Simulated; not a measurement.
# What SrTeSe4 (built on the sites of a database entry of SrSO4) distorts into

Which phase does SrTeSe4 (built on the sites of a database entry of SrSO4) fall into along its unstable mode, and how much energy does it gain?

Program: an electronic-structure code. Level of theory: DFT PBEsol, scalar-relativistic, plane waves, PAW. Results are calculated unless marked as measured.

Report form: the programs' logs are mostly left out.

The structure was built from a prototype and need not be the compound's stable phase.

## Step 1: The structure

Symmetry: F-43m, No. 216, cubic system. The conventional cell has a = 10.037 Å, b = 10.037 Å, c = 10.037 Å, α = 90.00°, β = 90.00°, γ = 90.00°. Nearest to Sr lie 12 Se at 4.12 Å. Nearest to Te lie 4 Se at 2.48 Å. Nearest to Se lie 1 Te at 2.48 Å and 3 Sr at 4.12 Å. Farther neighbours and most contacts between anions are not listed.

## Step 2: Response at finite wavevector

The cell comes from relaxations at this level that are not shown. Stability and thermal properties need the whole zone. Linear response on a 2×2×2 q mesh gives force constants as far as a supercell of that size would.

input.yaml reads:

```yaml
crystal:
  lattice:
    - [0.0, 5.0184205995, 5.0184205995]
    - [5.0184205995, 0.0, 5.0184205995]
    - [5.0184205995, 5.0184205995, 0.0]
  atoms:
    - { symbol: Sr, position: [0.5, 0.5, 0.5] }
    - { symbol: Te, position: [0.0, 0.0, 0.0] }
    - { symbol: Se, position: [0.8574277345, 0.8574277345, 0.8574277345] }
    - { symbol: Se, position: [0.4277167966, 0.8574277345, 0.8574277345] }
    - { symbol: Se, position: [0.8574277345, 0.4277167966, 0.8574277345] }
    - { symbol: Se, position: [0.8574277345, 0.8574277345, 0.4277167966] }
kpoints:
  mp_grid: { grid: [6, 6, 6] }
hamiltonian:
  xc: pbesol
scf:
  occupations: { method: methfessel_paxton, width: 0.2 }
output:
  eigenvalues: true
phonons:
  method: dfpt
  qmesh: [2, 2, 2]
  temperatures: { t_max: 1000, t_step: 50 }
  qpath:
    path:
      - [[0.0, 0.0, 0.0], [-0.5, -0.5, 0.0], [-0.375, -0.375, 0.25]]
      - [[-0.375, 0.0, 0.375], [0.0, 0.0, 0.0], [0.0, 0.0, 0.5], [-0.5, -0.25, 0.25], [-0.5, -0.5, 0.0]]
    npoints: 10
```

On the command line:

```bash
> dft run input.yaml --threads 8 --pin off --max-ram 14336MiB --backend cpu --events-out ev --progress --plain --runs-dir out
```

Run time: 2.1 min. Hardware: 8 threads of Intel Xeon Platinum 8488C (Sapphire Rapids), shared host; peak memory 3.9 GiB; 15 min of CPU time.

Numbers from this step:

```
volume per atom                                         : 42.13 Å³
gap on the k-mesh                                       : 0 eV
sum-rule residual before enforcement                    : 6.02e-5 eV/Å²
lowest frequency on the path                            : -121.6 cm⁻¹
point group                                             : -43m
highest frequency on the path or at a solved wavevector : 232.4 cm⁻¹
highest optical mode at the zone centre (no LO-TO term) : 218.5 cm⁻¹
lowest optical zone-centre mode                         : -121.6 cm⁻¹
lowest mode on the q mesh (acoustic modes at Γ apart)   : -121.6 cm⁻¹
```

Frequencies (cm⁻¹) solved at each irreducible wavevector; negative means imaginary. Frequencies by wavevector, by row:

```
q in reciprocal lattice units  star  mode 1  mode 2  mode 3  mode 4  mode 16  mode 17  mode 18
                        0 0 0     1  -121.6  -121.6  -121.6   -79.2    218.5    218.5    218.5
                     0 0 -0.5     4  -119.9  -102.1  -102.1   -78.8    221.5    221.5      232
                  0 -0.5 -0.5     3  -104.7  -104.7   -95.3   -77.6    216.4    230.6    230.6
```

Interpolated from a 2×2×2 q mesh. Phonon branches along the path, in cm⁻¹:

```
    point  branch 1  branch 2  branch 3  branch 4  branch 15  branch 16  branch 17  branch 18
        Γ      -122      -122      -122       -79        184        218        218        218
  halfway      -114      -114      -111       -78        181        217        225        225
        X      -105      -105       -95       -78        171        216        231        231
  halfway      -106      -104       -96       -79        171        217        230        231
        U      -108      -102       -98       -80        173        219        227        232
jump to K      -108      -102       -98       -80        173        219        227        232
  halfway      -118      -114      -108       -83        182        219        222        227
        Γ      -122      -122      -122       -79        184        218        218        218
  halfway      -121      -113      -113       -81        183        220        220        225
        L      -120      -102      -102       -79        180        222        222        232
  halfway      -114      -102      -101       -80        176        220        224        232
        W      -106      -104       -97       -80        172        219        229        230
  halfway      -106      -104       -96       -80        171        218        230        231
        X      -105      -105       -95       -78        171        216        231        231
```

Symmetry leaves 3 wavevectors to solve. The lowest mode among them, the acoustic zeros apart, lies at Γ and is imaginary, 121.6i cm⁻¹, so the energy falls along it.

## Step 3: The mode frozen in, largest atomic shift 0 Å

The mode followed lies at q = (0, 0, -0.5) with frequency 119.9i cm⁻¹, one of the unstable modes though not the softest. At small amplitude the distorted cell has space group no. 161 by a symmetry search on the positions. The undistorted cell that holds it gives the zero of energy on the same k mesh.

System of this step: SrTeSe4 (built on the sites of a database entry of SrSO4). Symmetry: F-43m, No. 216, cubic system. Conventional cell: a = 10.037 Å, b = 10.037 Å, c = 10.037 Å, α = 90.00°, β = 90.00°, γ = 90.00°. Sr has 12 Se at 4.12 Å nearest. Nearest to Te lie 4 Se at 2.48 Å. Se has 1 Te at 2.48 Å and 3 Sr at 4.12 Å nearest. Nearest to Se lie 1 Te at 2.48 Å and 3 Sr at 4.12 Å. Farther neighbours and most contacts between anions are not listed.

input.yaml reads:

```yaml
crystal:
  lattice:
    - [0.0, 5.0184205995, 5.0184205995]
    - [-5.0184205995, 5.0184205995, 0.0]
    - [-5.0184205995, -5.0184205995, 10.036841199]
  atoms:
    - { symbol: Sr, position: [0.5, 0.25, 0.75] }
    - { symbol: Sr, position: [0.5, 0.75, 0.25] }
    - { symbol: Te, position: [0.0, 0.5, 0.5] }
    - { symbol: Te, position: [0.0, 1.0, 0.0] }
    - { symbol: Se, position: [0.5722832034, 0.7138583983, 0.5712861328] }
    - { symbol: Se, position: [0.5722832034, 0.2138583983, 0.0712861328] }
    - { symbol: Se, position: [0.1425722655, 0.7138583983, 0.5712861328] }
    - { symbol: Se, position: [0.1425722655, 0.2138583983, 0.0712861328] }
    - { symbol: Se, position: [0.1425722655, 0.1435693362, 0.5712861328] }
    - { symbol: Se, position: [0.1425722655, 0.6435693362, 0.0712861328] }
    - { symbol: Se, position: [0.1425722655, 0.9287138672, 0.7861416017] }
    - { symbol: Se, position: [0.1425722655, 0.4287138672, 0.2861416017] }
kpoints:
  mp_grid: { grid: [6, 6, 6] }
hamiltonian:
  xc: pbesol
scf:
  occupations: { method: methfessel_paxton, width: 0.2 }
output:
  forces: true
  stress: true
  eigenvalues: true
```

Run time: 11 s. Hardware: 8 threads; peak memory 2.9 GiB; 80 s of CPU time.

This step gave:

```
pressure                         : -0.008465 GPa
energy from the undistorted cell : 0 meV/atom
```

The run ends at a pressure of -0.01 GPa, with forces up to 0.0026 eV/Å.

## Step 4: The mode frozen in, largest atomic shift 0.6 Å

The atoms are moved along the unstable eigenvector, the largest shift by 0.6 Å, with the cell fixed.

input.yaml reads:

```yaml
crystal:
  lattice:
    - [0.0, 5.0184205995, 5.0184205995]
    - [-5.0184205995, 5.0184205995, 0.0]
    - [-5.0184205995, -5.0184205995, 10.036841199]
  atoms:
    - { symbol: Sr, position: [0.5, 0.25, 0.75] }
    - { symbol: Sr, position: [0.5, 0.75, 0.25] }
    - { symbol: Te, position: [0.0, 0.5, 0.5] }
    - { symbol: Te, position: [0.0, 1.0, 0.0] }
    - { symbol: Se, position: [0.5722832034, 0.629317045, 0.5712861328] }
    - { symbol: Se, position: [0.5722832034, 0.2983997515, 0.0712861328] }
    - { symbol: Se, position: [0.0580309123, 0.7983997515, 0.5712861328] }
    - { symbol: Se, position: [0.2271136188, 0.129317045, 0.0712861328] }
    - { symbol: Se, position: [0.2271136188, 0.1435693362, 0.5712861328] }
    - { symbol: Se, position: [0.0580309123, 0.6435693362, 0.0712861328] }
    - { symbol: Se, position: [0.1425722655, 0.9287138672, 0.7861416017] }
    - { symbol: Se, position: [0.1425722655, 0.4287138672, 0.2861416017] }
kpoints:
  mp_grid: { grid: [6, 6, 6] }
hamiltonian:
  xc: pbesol
scf:
  occupations: { method: methfessel_paxton, width: 0.2 }
output:
  forces: true
  stress: true
  eigenvalues: true
```

It took 12 s on 8 threads; peak memory 2.9 GiB.

Numbers from this step:

```
pressure                         : -2.169 GPa
energy from the undistorted cell : -156.4 meV/atom
```

The energy, extrapolated to zero smearing, is -156.43 meV/atom against the undistorted cell.

The run ends at a pressure of -2.17 GPa, with forces up to 0.46 eV/Å.

## Step 5: Energy along the mode, all amplitudes (two of the runs are shown above)

An imaginary frequency means negative curvature, so the energy should fall and then rise again as anharmonic terms take over.

Numbers from this step:

| Item | Value |
| --- | --- |
| depth at the lowest point sampled | 156.4 meV/atom |
| largest atomic shift at that point | 0.6 Å |

The energy from the parent by largest atomic shift:

```
largest atomic shift (Å)  energy from the parent (meV/atom)
                   0.000                                  0
                   0.040                               -1.7
                   0.080                              -6.53
                   0.140                              -18.4
                   0.220                              -40.3
                   0.320                              -72.8
                   0.450                               -116
                   0.600                               -156
```

Displacement at unit largest shift by atom:

```
atom   x (Å)   y (Å)   z (Å)   size
 Sr1   0.000   0.000   0.000  0.000
 Sr2   0.000   0.000   0.000  0.000
 Te3   0.000   0.000   0.000  0.000
 Te4   0.000   0.000   0.000  0.000
 Se5   0.707  -0.707   0.000  1.000
 Se6  -0.707   0.707   0.000  1.000
 Se7  -0.707   0.000  -0.707  1.000
 Se8   0.707   0.000   0.707  1.000
 Se9   0.000   0.707   0.707  1.000
Se10   0.000  -0.707  -0.707  1.000
Se11   0.000   0.000   0.000  0.000
Se12   0.000   0.000   0.000  0.000
```

The lowest of the steps tried is the last one, at 0.6 Å, 156 meV/atom below the parent; the bottom of the well need not coincide with a step.

## Step 6: Relaxation from the frozen mode

Starting from the lowest point found, all atoms and the cell are let go, so that strain and other modes of the same symmetry can join in.

Edit input.yaml of step 4 so:

```diff
@@ -28 +28,6 @@
   eigenvalues: true
+relax:
+  adjacent_minimum: "off"
+  f_tol: 0.002
+  max_steps: 120
+  cell: { stress_tol: 0.03 }
```

It took 4 min on 8 threads; peak memory 3.2 GiB.

The steps of the relaxation:

```
step  energy less that of the first step (eV)  largest force component (eV/Å)  pressure (GPa)  volume (Å³)
   1                                   0.0000                          0.4037           -2.17       505.55
   2                                  -1.1448                          0.3318           -1.32       467.48
   3                                  -2.0136                          0.3208            0.37       427.12
   4                                  -2.3522                          0.2126           -0.49       417.36
   5                                  -2.6201                          0.2355            0.96       381.86
   6                                  -2.8935                          0.2969            0.01       372.11
   7                                  -3.3401                          0.5029           -0.39       358.92
   8                                  -3.6208                          0.3523            0.73       342.93
   9                                  -3.7589                          0.1548           -0.47       344.68
  10                                  -3.7962                          0.1168           -0.43       344.34
  11                                  -3.8077                          0.1126           -0.09       339.75
  12                                  -3.8125                          0.0973            0.47       335.72
  13                                  -3.8203                          0.0119            0.00       337.15
  14                                  -3.8202                          0.0071            0.00       337.48
  15                                  -3.8204                          0.0020            0.01       337.33
 16*                                  -3.8132                          0.0020            0.00       337.33
  17                                  -3.8132                          0.0006           -0.01       337.33
 18*                                  -3.8132                          0.0006           -0.01       337.33
```

Relaxation steps marked * repeat the geometry before them on a plane-wave basis chosen anew for their cell, so energy and pressure can jump there.

The run keeps the 6 symmetry operations that it works with, so distortions that break them were not tested.

```
     cell as run  before   after   change
           a (Å)   7.097   5.892  -17.0 %
           b (Å)   7.097   5.892  -17.0 %
           c (Å)  12.293  11.724   -4.6 %
           β (°)   73.22   75.45   +3.0 %
volume (Å³/atom)   42.13   28.11  -33.3 %
```

The atoms that moved most (Å, as changes of fractional coordinates times the final cell):

```
atom      dx      dy      dz  length
 Se8   0.666   0.633   0.681   1.144
 Se5   0.666  -0.681  -0.633   1.144
 Se7  -0.681   0.633  -0.666   1.144
 Se6  -0.681   0.666  -0.633   1.144
 Se9   0.633   0.666   0.681   1.144
Se10   0.633  -0.681  -0.666   1.144
 Sr1  -0.278  -0.278   0.278   0.482
 Sr2  -0.278  -0.278   0.278   0.482
```

Final coordinates:

```xyz
12
Lattice="0.0000 4.1664 4.1664 -4.1664 4.1664 0.0000 -5.0886 -5.0886 9.2550" Properties=species:S:1:pos:R:3 pbc="T T T"
Sr   -5.1364   -0.9700    9.3028
Sr   -4.6753    3.6576    4.6753
Te   -4.8271   -0.6607    4.8271
Te   -4.3661    3.9668    0.1996
Se   -4.8632    1.4183    7.0385
Se   -2.2871    3.9307    2.4110
Se   -6.9146    1.2944    4.8632
Se   -0.2357    1.7555    2.2871
Se   -2.8720   -0.6968    6.9146
Se   -2.4110    1.8794    0.2357
Se   -8.0097    0.3232    8.0097
Se   -3.3822    0.7842    3.3822
```

Numbers from this step:

| Quantity | Value |
| --- | --- |
| pressure | -0.005131 GPa |
| volume per atom | 28.11 Å³ |

The distorted start has space group R3c; the relaxation ends in R3c.

## Step 7: The phases reached

The phases reached along the modes that were followed are set side by side.

Energies are those of the first relaxation, on the mesh of the frozen mode; space group, volume and gap are those of the last relaxation. Phases, by row:

```
             mode frozen in  space group  energy from parent (meV/atom)  volume (Å³/atom)  gap on mesh (eV)  lowest zone-centre optical mode (cm⁻¹)  largest shift (Å)
                     parent        F-43m                              0             42.13                 0                                       –                  –
   q = (0, 0, 0), 122i cm⁻¹          I-4                         -540.4             31.52             0.915                                      50              1.063
   q = (0, 0, 0), 122i cm⁻¹          R3m                         -474.1             27.95                 0                                   -39.8              1.579
   q = (0, 0, 0), 122i cm⁻¹         Imm2                         -483.9             26.66                 0                                   -64.1              1.941
q = (0, 0, -0.5), 120i cm⁻¹          R3c                         -473.7             28.11                 0                                       –              1.583
```

## Step 8: Summary of results

| Quantity | Value |
| --- | --- |
| unstable mode of the parent | q = (0, 0, -0.5), 120i cm⁻¹ |
| depth at the lowest point sampled | 156 meV/atom |
| largest atomic shift at that point | 0.6 Å |
| space group reached (within 0.01 Å) | R3c |
| energy gained over the parent (first relaxation, on the mesh of the frozen mode) | 474 meV/atom |
| volume per atom, phase reached | 28.1 Å³ |

**Reading.** Along this mode the structure falls into R3c, 474 meV/atom below the parent. At the parent's cell the well is 156.4 meV/atom deep on the steps tried, with its lowest point at a shift of 0.6 Å. That is the last step tried, so the steps alone don't bracket the bottom of the well. Relaxing atoms and cell changes the gain by +317.29 meV/atom against the lowest step (energies at zero smearing). Most of the total comes from this relaxation. The modes of the phase reached were not computed on this path. Of the 4 patterns followed to their end from this parent, this one ends 66.6 meV/atom above the lowest, I-4. Another end point lies within 1 meV/atom; how such a difference moves with mesh and cutoff was not tested. Each path keeps the symmetry of its pattern, so a lower phase may lie along a pattern not tried. With no gap, or one that is small against the smearing, the frequencies hang on the k mesh and the smearing, most of all near Kohn anomalies. The volume moved by more than a tenth on the k mesh of the start, so the energy gain is rough. A semilocal functional can close a gap that the real compound would have, so the metallic treatment may be an artefact of the level. Spin-orbit coupling is left out, which can matter for the heavy elements here. The starting cell was built on a prototype and not taken from a measurement, so the phase need not exist.

[Logs are printed without paths, hosts, clocks, repeated set-up lines and the standing remarks that a program may print on its own settings, such as how far it seeks lower states.]

[Hosts, paths, dates, database ids (printed as entryN), source tags and the programs' standing remarks are cut or masked in the printed files.]
